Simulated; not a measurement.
# Gap series from Pd(100) / 4.75 Å vacuum / Pd(100)

Wanted: the decay constant and apparent barrier from a series of gaps about Pd(100) / 4.75 Å vacuum / Pd(100).

Program: an electronic-structure code. Level of theory: plane-wave DFT, PBE, PAW files; density and current solved under bias between two reservoirs (Landauer), atoms on ideal sites; PAW set soft_1. Results are calculated unless marked as measured.

## Step 1: Set-up

The cell holds 26 atoms: 26 Pd. Cell: a = 2.751 Å, b = 2.751 Å, c = 65.428 Å, α = 90.0°, β = 90.0°, γ = 90.0°. It derives from Pd. Regions: left lead, 13 atoms (13 Pd); right lead, 13 atoms (13 Pd). Vacuum lies along c.

## Step 2: The sweep at 4.75 Å

The density is solved on a 7×7 mesh with one point along the slab's normal, since vacuum closes the cell; the transmission takes a finer 20×20 mesh, because tunnelling weighs small parts of the zone. The current is taken at 300 K, and the energy step of 0.036 eV resolves that Fermi function; the density is filled with the wider smearing of 0.1 eV, which the coarser mesh needs. The outer part of each lead acts as a reservoir.

File input.yaml:

```yaml
crystal:
  lattice:
    - [2.7505039575, 0.0, 0.0]
    - [0.0, 2.7505039575, 0.0]
    - [0.0, 0.0, 65.4276]
  atoms:
    - { symbol: Pd, position: [0.0, 0.0, 0.106988488] }
    - { symbol: Pd, position: [0.5, 0.5, 0.1367144752] }
    - { symbol: Pd, position: [0.0, 0.0, 0.1664404624] }
    - { symbol: Pd, position: [0.5, 0.5, 0.1961664496] }
    - { symbol: Pd, position: [0.0, 0.0, 0.2258924368] }
    - { symbol: Pd, position: [0.5, 0.5, 0.255618424] }
    - { symbol: Pd, position: [0.0, 0.0, 0.2853444112] }
    - { symbol: Pd, position: [0.5, 0.5, 0.3150703984] }
    - { symbol: Pd, position: [0.0, 0.0, 0.3447963856] }
    - { symbol: Pd, position: [0.5, 0.5, 0.3745223728] }
    - { symbol: Pd, position: [0.0, 0.0, 0.40424836] }
    - { symbol: Pd, position: [0.5, 0.5, 0.4339743472] }
    - { symbol: Pd, position: [0.0, 0.0, 0.4637003344] }
    - { symbol: Pd, position: [0.0, 0.0, 0.5362996656] }
    - { symbol: Pd, position: [0.5, 0.5, 0.5660256528] }
    - { symbol: Pd, position: [0.0, 0.0, 0.59575164] }
    - { symbol: Pd, position: [0.5, 0.5, 0.6254776272] }
    - { symbol: Pd, position: [0.0, 0.0, 0.6552036144] }
    - { symbol: Pd, position: [0.5, 0.5, 0.6849296016] }
    - { symbol: Pd, position: [0.0, 0.0, 0.7146555888] }
    - { symbol: Pd, position: [0.5, 0.5, 0.744381576] }
    - { symbol: Pd, position: [0.0, 0.0, 0.7741075632] }
    - { symbol: Pd, position: [0.5, 0.5, 0.8038335504] }
    - { symbol: Pd, position: [0.0, 0.0, 0.8335595376] }
    - { symbol: Pd, position: [0.5, 0.5, 0.8632855248] }
    - { symbol: Pd, position: [0.0, 0.0, 0.893011512] }
kpoints:
  mp_grid: { grid: [7, 7, 1] }
hamiltonian:
  xc: pbe
  pseudopotentials: { kind: paw, paw: { folder: soft_1 } }
scf:
  occupations: { method: fermi_dirac, width: 0.1 }
  max_iter: 80
output:
  current_voltage:
    leads: [[5, 7], [18, 20]]
    bias: [0.6]
    kmesh: [20, 20]
    de: 0.036
    electrode_ends: [12, 13]
  write_potential: true
  write_density: true
  volumetric_format: npy
  elf: true
```

Started as:

```
dft run input.yaml --threads 4 --pin off --max-ram 15360MiB --backend cpu --events-out ev --progress --plain --runs-dir out
```

Numbers of over 12 decimals in the logs are rounded to 6 here.

What it wrote:

```text
Engine: dft, aarch64-unknown-linux-gnu
Pseudopotentials: kind: paw
Pseudopotential: Pd, paw, valence charge 18, recommended cutoff 420 eV (normal), soft_1/Pd.paw
Functional definition: PBE
  parameter kappa = 0.804
  parameter beta = 0.066725
  exchange = pbe_x(kappa = kappa, mu = beta*pi^2/3)
  correlation = pbe_c(beta = beta)
Crystal: 26 atoms, lattice volume = 494.978 Å³
Basis set: ecut = 420 eV, 9879 PW (Γ)
Bands: 281, of which v1, the nominal top of the filled ones, is band 234 counted from 1 (233 counted from 0)
Symmetry: 16 space group operations
Space group: P4/mmm (ITA 123), of the structure as read, at distance tolerance 7.9e-5 Å
k-points: 10 of 49
Non-local potential: Pd, projectors of the file, l = 0: 2, l = 1: 2, l = 2: 2, l = 3: 1
PAW form: soft (Blöchl's): semilocal exchange-correlation on the pseudo side does not see the compensation charge
PAW one-centre angular grid: Pd, 590 points (default); XC on 64 Gauss nodes
Initial density: superposition of atomic densities (neutral atoms: chi_scale 0, normalization atom)
Initial wavefunctions: pseudopotential atomic-orbital guess
Functional: x = pbe(κ = 0.804, μ = 0.219515), c = pbe(β = 0.066725)
SCF iter   1: F=—  HF=-181317.517784 eV  |F-HF|=—  |Δ(HF+E_count)|=         —  Δρ=1.38e-1  dr2=1.58e2  ethr=3.10e-3  ⟨swp⟩=5.3  Hψ=10855  notcnv=0  defer=139
preconditioner: auto → LDOS  [metal: Δε(μ)=0.007 eV  Ē_g=7.590 eV  σ=0.100 eV  W_gap=0.02  n_scr=180 (ndim 8)  ℏωp=26.9 eV  f_vac=0.212  D(μ)=51.07/eV (n_scr^D=632)  β→1.0]
SCF iter   2: F=—  HF=-181335.342280 eV  |F-HF|=—  |Δ(HF+E_count)|=    1.78e1  Δρ=1.85e-1  dr2=1.55e2  ethr=3.10e-3  ⟨swp⟩=3.3  Hψ=7357  notcnv=0  defer=214
SCF iter   3: F=—  HF=-181294.533848 eV  |F-HF|=—  |Δ(HF+E_count)|=    4.08e1  Δρ=3.21e-2  dr2=6.78e0  ethr=3.10e-3  ⟨swp⟩=2.2  Hψ=5836  notcnv=0  defer=284
SCF iter   4: F=—  HF=-181293.605131 eV  |F-HF|=—  |Δ(HF+E_count)|=   9.29e-1  Δρ=6.09e-3  dr2=8.16e-1  ethr=1.45e-3  ⟨swp⟩=2.5  Hψ=4217  notcnv=0  defer=276
SCF iter   5: F=—  HF=-181293.503688 eV  |F-HF|=—  |Δ(HF+E_count)|=   1.01e-1  Δρ=2.07e-3  dr2=7.68e-2  ethr=1.74e-4  ⟨swp⟩=2.1  Hψ=3904  notcnv=0  defer=276
SCF iter   6: F=—  HF=-181293.504196 eV  |F-HF|=—  |Δ(HF+E_count)|=   5.08e-4  Δρ=1.10e-3  dr2=2.85e-2  ethr=1.64e-5  ⟨swp⟩=2.0  Hψ=3824  notcnv=0  defer=276
SCF iter   7: F=—  HF=-181293.502482 eV  |F-HF|=—  |Δ(HF+E_count)|=   1.71e-3  Δρ=4.81e-4  dr2=8.32e-3  ethr=6.10e-6  ⟨swp⟩=2.1  Hψ=3301  notcnv=0  defer=276
SCF iter   8: F=—  HF=-181293.502254 eV  |F-HF|=—  |Δ(HF+E_count)|=   2.29e-4  Δρ=2.66e-4  dr2=8.38e-4  ethr=1.78e-6  ⟨swp⟩=1.2  Hψ=2789  notcnv=0  defer=276
SCF iter   9: F=—  HF=-181293.502340 eV  |F-HF|=—  |Δ(HF+E_count)|=   8.59e-5  Δρ=8.75e-5  dr2=2.85e-4  ethr=1.79e-7  ⟨swp⟩=2.1  Hψ=3664  notcnv=0  defer=276
SCF iter  10: F=—  HF=-181293.502309 eV  |F-HF|=—  |Δ(HF+E_count)|=   3.04e-5  Δρ=3.53e-5  dr2=2.88e-5  ethr=6.10e-8  ⟨swp⟩=1.2  Hψ=2638  notcnv=0  defer=276
SCF iter  11: F=—  HF=-181293.501818 eV  |F-HF|=—  |Δ(HF+E_count)|=   4.92e-4  Δρ=1.80e-5  dr2=3.74e-6  ethr=6.16e-9  ⟨swp⟩=2.1  Hψ=3902  notcnv=0  defer=276
SCF iter  12: F=—  HF=-181293.501817 eV  |F-HF|=—  |Δ(HF+E_count)|=   1.63e-7  Δρ=7.28e-6  dr2=1.24e-6  ethr=8.00e-10  ⟨swp⟩=2.1  Hψ=3667  notcnv=0  defer=276
SCF iter  13: F=—  HF=-181293.501817 eV  |F-HF|=—  |Δ(HF+E_count)|=   3.96e-8  Δρ=3.49e-6  dr2=1.82e-7  ethr=2.65e-10  ⟨swp⟩=1.3  Hψ=2830  notcnv=0  defer=276
SCF iter  14: F=-181293.501817 eV  HF=-181293.501817 eV  |F-HF|=4.64e-8  |Δ(HF+E_count)|=   9.72e-9  Δρ=1.96e-6  dr2=4.91e-8  ethr=2.14e-11  ⟨swp⟩=12.5  Hψ=10611  notcnv=0
SCF 1 converged in 14 iterations: F = -181293.501817 eV  dr2 = 4.91e-8
  greatest PAW one-centre occupation: 0.999 electrons in one spin orbital (limit 2), on the Pd atom at site 25 (counted from 0), in its partial waves of l = 0
bias +0 V, iteration  1: dr2 3.14e-1 eV, mean Fermi level 14.1070 eV
bias +0 V, iteration  2: dr2 1.12e-2 eV, mean Fermi level 14.1048 eV
bias +0 V, iteration  3: dr2 6.16e-3 eV, mean Fermi level 14.1074 eV
bias +0 V, iteration  4: dr2 7.44e-4 eV, mean Fermi level 14.1062 eV
bias +0 V, iteration  5: dr2 2.06e-4 eV, mean Fermi level 14.1068 eV
bias +0 V, iteration  6: dr2 1.59e-5 eV, mean Fermi level 14.1068 eV
bias +0 V, iteration  7: dr2 4.05e-6 eV, mean Fermi level 14.1067 eV
bias +0 V, iteration  8: dr2 1.03e-6 eV, mean Fermi level 14.1067 eV
bias +0 V, iteration  9: dr2 1.25e-7 eV, mean Fermi level 14.1067 eV
bias +0 V, iteration 10: dr2 2.01e-8 eV, mean Fermi level 14.1067 eV
bias +0.6 V, iteration  1: dr2 2.92e3 eV, mean Fermi level 14.2128 eV
bias +0.6 V, iteration  2: dr2 1.17e3 eV, mean Fermi level 14.1150 eV
bias +0.6 V, iteration  3: dr2 1.34e1 eV, mean Fermi level 14.1170 eV
bias +0.6 V, iteration  4: dr2 1.66e1 eV, mean Fermi level 14.1083 eV
bias +0.6 V, iteration  5: dr2 2.16e0 eV, mean Fermi level 14.1062 eV
bias +0.6 V, iteration  6: dr2 7.44e-1 eV, mean Fermi level 14.1053 eV
bias +0.6 V, iteration  7: dr2 5.46e-1 eV, mean Fermi level 14.1055 eV
bias +0.6 V, iteration  8: dr2 1.66e-1 eV, mean Fermi level 14.1058 eV
bias +0.6 V, iteration  9: dr2 1.41e-3 eV, mean Fermi level 14.1063 eV
bias +0.6 V, iteration 10: dr2 1.95e-3 eV, mean Fermi level 14.1063 eV
bias +0.6 V, iteration 11: dr2 9.73e-4 eV, mean Fermi level 14.1065 eV
bias +0.6 V, iteration 12: dr2 9.45e-5 eV, mean Fermi level 14.1066 eV
bias +0.6 V, iteration 13: dr2 6.61e-5 eV, mean Fermi level 14.1064 eV
bias +0.6 V, iteration 14: dr2 2.45e-5 eV, mean Fermi level 14.1064 eV
bias +0.6 V, iteration 15: dr2 6.69e-6 eV, mean Fermi level 14.1064 eV
bias +0.6 V, iteration 16: dr2 1.38e-6 eV, mean Fermi level 14.1064 eV
bias +0.6 V, iteration 17: dr2 1.91e-7 eV, mean Fermi level 14.1064 eV
bias +0.6 V, iteration 18: dr2 9.57e-8 eV, mean Fermi level 14.1064 eV
transmission: 271 of 2706 steps passed
transmission: 545 of 2706 steps passed
[...]
transmission: 2706 of 2706 steps passed
WARN: The output density's exchange-correlation potential varies sharply where the density is thin. Do not read a vacuum level from v_tot or v_xc, or from such a field of the output density. On a cell that repeats whose density bears no net charge and no dipole along the vacuum's axis use v_es (v_loc + v_h of the components); under efield.dipole_correction with no amplitude use v_es + v_field, which holds any externa [...]
SCF converged after 14 iterations
Free energy (F): -181293.501817 eV
Harris-Foulkes:  -181293.501817 eV  (|F-HF|=4.64e-8)
Internal energy: -181291.836974 eV  (E = F + TS)
E sigma→0 (E₀):  -181292.669396 eV
Entropy (-TS):   -1.664844 eV (-64.032 meV/atom)
Fermi energy:    14.103001 eV
--- Per-component energies (eV) ---
  E_band       = -6199.646680
  E_kinetic    = 11670.647635
  E_local      = -849236.269405  (includes V_loc(G=0)·N_el)
  E_nonlocal   = 9640.640557
  E_hartree    = 418687.610349
  E_xc         = -3600.840396
  E_vxc        = -4553.608468  (∫ρ·V_xc dr)
  E_paw        = -99084.788259  (= ΣΔE_a)
  E_vpaw       = -11096.335326  (= ΣTr[D̂ρ^β])
  E_aug_tail   = 0.006263  (compensation charges beyond the density's cutoff)
  E_ewald      = 330631.156282
  E_smearing   = -1.664844  (= −TS)
  E_closure    = -0.000000  (closes the sum)
  Σ components = -181293.501817   (vs F -181293.501817, Δ=0.00e0)
--- Band table (eV; the first three rows and the last of 10) ---
  k-point 0: bands = [... 230 lower, 13.7605, 13.7605, 13.8778, 13.8778, 13.9667, 13.9667, 14.0167, 14.0167, ... 43 higher]
  k-point 1: bands = [... 230 lower, 13.5419, 13.5556, 13.7003, 13.7003, 13.7759, 13.7762, 13.8668, 13.8673, ... 43 higher]
  k-point 2: bands = [... 230 lower, 13.6920, 13.6924, 13.8370, 13.8371, 13.8886, 13.8889, 13.9678, 13.9679, ... 43 higher]
  k-point 9: bands = [... 230 lower, 14.4451, 14.4451, 14.4550, 14.4550, 16.5421, 16.5462, 17.0929, 17.1049, ... 43 higher]
--- Current–voltage curve ---
  leads      : [5, 7] from 7.00 to 30.34 and [18, 20] from 35.09 to 58.43 Å, reservoirs outside 21.85 and 43.58
  electrodes : end at 30.34 and 35.09 Å
  density    : 315 bands, filled at a thermal energy of 1.000e-1 eV; current at 300 K
  bias (V)   current (A)   every other point   every other energy   edges, levels   drop (V)   electrons moved   misfit (meV)   iterations
        +0      0.0000e0            0.0000e0             0.0000e0        0.0000e0     +0.000            0.00e0           39.2   10
      +0.6     4.4819e-6           4.3730e-6            4.4718e-6       1.2268e-7     +0.586           1.03e-2           40.8   18
  At 0 V the conductance is 7.4364e-6 S, 9.8297e13 S/m².
```

Run time: 12 min. Hardware: 4 threads of Arm Neoverse V1, shared host; peak memory 4.8 GiB.

In the SCF lines HF is the Harris–Foulkes energy and dr2 the Hartree energy of the density residual, in eV; the loop may stop once dr2 is under the threshold and the program's other checks hold. Hψ counts applications of the Hamiltonian.

This step gave:

- free energy: -181293.5018 eV
- energy at zero smearing: -181292.6694 eV
- Fermi energy: 14.10 eV
- conductance at 0 V: 9.83e13 S/m²
- conductance at 0 V per cell: 0.09598 G₀
- current at 0.6 V: 4.48e-6 A
- voltage drop at 0.6 V: 0.5855 V
- cell area: 7.565 Å²
- I/V at the lowest positive bias, per cell: 0.09641 G₀

Cell area 7.565 Å². The current through one cell, I by bias:

```tsv
bias (V)	current through one cell, I (μA)
0.000	0
0.600	4.48
```

Curves for up to five of the biases; the window between the two Fermi levels is ±V/2. Table of transmission per spin, zone mean by energy, zero at the mean Fermi level; read off at these points:

```tsv
energy (eV)	0 V	0.6 V
-0.576	-	0.118
-0.504	-	0.134
-0.468	-	0.129
-0.396	-	0.112
-0.360	-	0.111
-0.288	0.136	0.108
-0.252	0.152	0.119
-0.180	0.125	0.102
-0.144	0.122	0.101
-0.072	0.104	0.105
-0.036	0.0990	0.0907
0.000	0.0869	0.0957
0.036	0.0922	0.0952
0.072	0.0892	0.0935
0.144	0.0870	0.0951
0.180	0.0884	0.0935
0.252	0.0887	0.0863
0.288	0.0885	0.0859
0.360	-	0.0893
0.396	-	0.0907
0.468	-	0.0915
0.504	-	0.0914
0.576	-	0.0926
```

Open channels of the leads at 0 V, zone mean against energy, zero at the Fermi level:

```tsv
energy (eV)	channels left	channels right
-0.288	2.31	2.31
-0.252	2.32	2.32
-0.216	2.38	2.38
-0.180	2.49	2.49
-0.144	2.38	2.38
-0.108	2.1	2.1
-0.072	1.86	1.86
-0.036	1.59	1.59
0.000	1.40	1.40
0.036	1.23	1.23
0.072	1.13	1.13
0.108	1.08	1.08
0.144	0.912	0.912
0.180	0.902	0.902
0.216	0.912	0.912
0.252	0.723	0.723
0.288	0.623	0.623
```

Hartree potential energy less that at 0 V, planar mean, 0.6 V against z:

z (Å), Hartree potential energy less that at 0 V, planar mean, 0.6 V (eV) and a bar from the least value:
```
        0      0.002 ###############
        2      0.111 #####################
        4      0.219 ##########################
        6      0.298 ##############################
        8      0.299 ##############################
       10      0.299 ##############################
       12      0.297 ##############################
       14      0.296 ##############################
       16      0.294 ##############################
       18      0.292 ##############################
       20      0.291 ##############################
       22      0.292 ##############################
       24      0.293 ##############################
       26      0.294 ##############################
       28      0.292 ##############################
       30      0.288 #############################
       32      0.171 ########################
       34     -0.257 ##
       36     -0.286 #
       38     -0.291 
       40     -0.291 
       42     -0.291 
       44     -0.291 
       46     -0.292 
       48     -0.293 
       50     -0.295 
       52     -0.297 
       54     -0.298 
       56     -0.300 
       58     -0.300 
       60     -0.284 #
       62     -0.186 ######
       64     -0.076 ###########
```

ELF in the ca plane at fractional y = 0.000, with atoms of Pd within 0.2 Å of it. It is the smooth field of the valence electrons, not physical close to the nuclei.

Values, 5 rows by 16 columns, each cell a mean:
```
0.30 0.17 0.29 0.35 0.28 0.17 0.31 0.35 0.25 0.17 0.34 0.36 0.22 0.04 0.00 0.00
0.22 0.19 0.21 0.31 0.21 0.19 0.22 0.30 0.21 0.19 0.23 0.30 0.15 0.04 0.00 0.00
0.21 0.20 0.21 0.21 0.21 0.20 0.21 0.21 0.21 0.20 0.20 0.21 0.14 0.03 0.00 0.00
0.24 0.18 0.23 0.37 0.23 0.19 0.25 0.37 0.21 0.18 0.27 0.36 0.17 0.04 0.00 0.00
0.32 0.16 0.31 0.30 0.30 0.16 0.33 0.30 0.27 0.16 0.34 0.32 0.24 0.05 0.00 0.00
```
Columns run along c (16.0 Å, from fractional 0.72 to 0.97 of the cell), rows up along a (2.8 Å). Atoms in or near the plane, at fractional coordinates: Pd at (0.77, 0.00), Pd at (0.83, 0.00), Pd at (0.89, 0.00).

Valence density in the ca plane at fractional y = 0.000, with atoms of Pd within 0.2 Å of it. It is the smooth field of the valence electrons, not physical close to the nuclei.

Ten even steps from '0' (0 e/Å³) to '9' (16 e/Å³), each cell a mean:
```
20000001586100000026841000000377300000000000
00000000232000000002310000000122100000000000
00000000000000000000000000000000000000000000
00000000000000000000000000000000000000000000
00000000000000000000000000000000000000000000
00000000111000000001100000000011000000000000
10000001364100000014630000000255200000000000
30000001697200000027961000000499400000000000
```
Columns run along c (16.0 Å, from fractional 0.72 to 0.97 of the cell), rows up along a (2.8 Å). Atoms in or near the plane, at fractional coordinates: Pd at (0.77, 0.00), Pd at (0.83, 0.00), Pd at (0.89, 0.00).

Electrostatic potential energy in the ca plane at fractional y = 0.000, with atoms of Pd within 0.2 Å of it. With pseudopotentials it is smooth inside the atoms' cores, unlike the true potential.

Ten even steps from '0' (-48 eV) to '9' (19 eV), each cell a mean:
```
37999985100489999840016999997300279999999999
68999997423799999863247999998533589999999999
89999999777899999987789999999877899999999999
99999999999999999999999999999999999999999999
99999999888999999998889999999988999999999999
79999998645899999975468999998755699999999999
48999986201589999841026999997411379999999999
27999984000489999730005899996200169999999999
```
Columns run along c (16.0 Å, from fractional 0.72 to 0.97 of the cell; values clipped at the 3rd and 97th percentile), rows up along a (2.8 Å). Atoms in or near the plane, at fractional coordinates: Pd at (0.77, 0.00), Pd at (0.83, 0.00), Pd at (0.89, 0.00).

I/V at 0.6 V is 0.09641 G0 per cell.

By hand: at 0.6 V the transmission averages 0.0984 per spin between −V/2 and V/2, so I ≈ G0 T V = 7.748×10⁻⁵ S × 0.0984 × 0.6 V = 4.6e-6 A, against 4.5e-6 A from the program's sum.

(Continued in part 2 of 2.)

[Logs are printed without paths, hosts, clocks, repeated set-up lines and the standing remarks that a program may print on its own settings, such as how far it seeks lower states.]

[Hosts, paths, dates, database ids (printed as entryN), source tags and the programs' standing remarks are cut or masked in the printed files.]
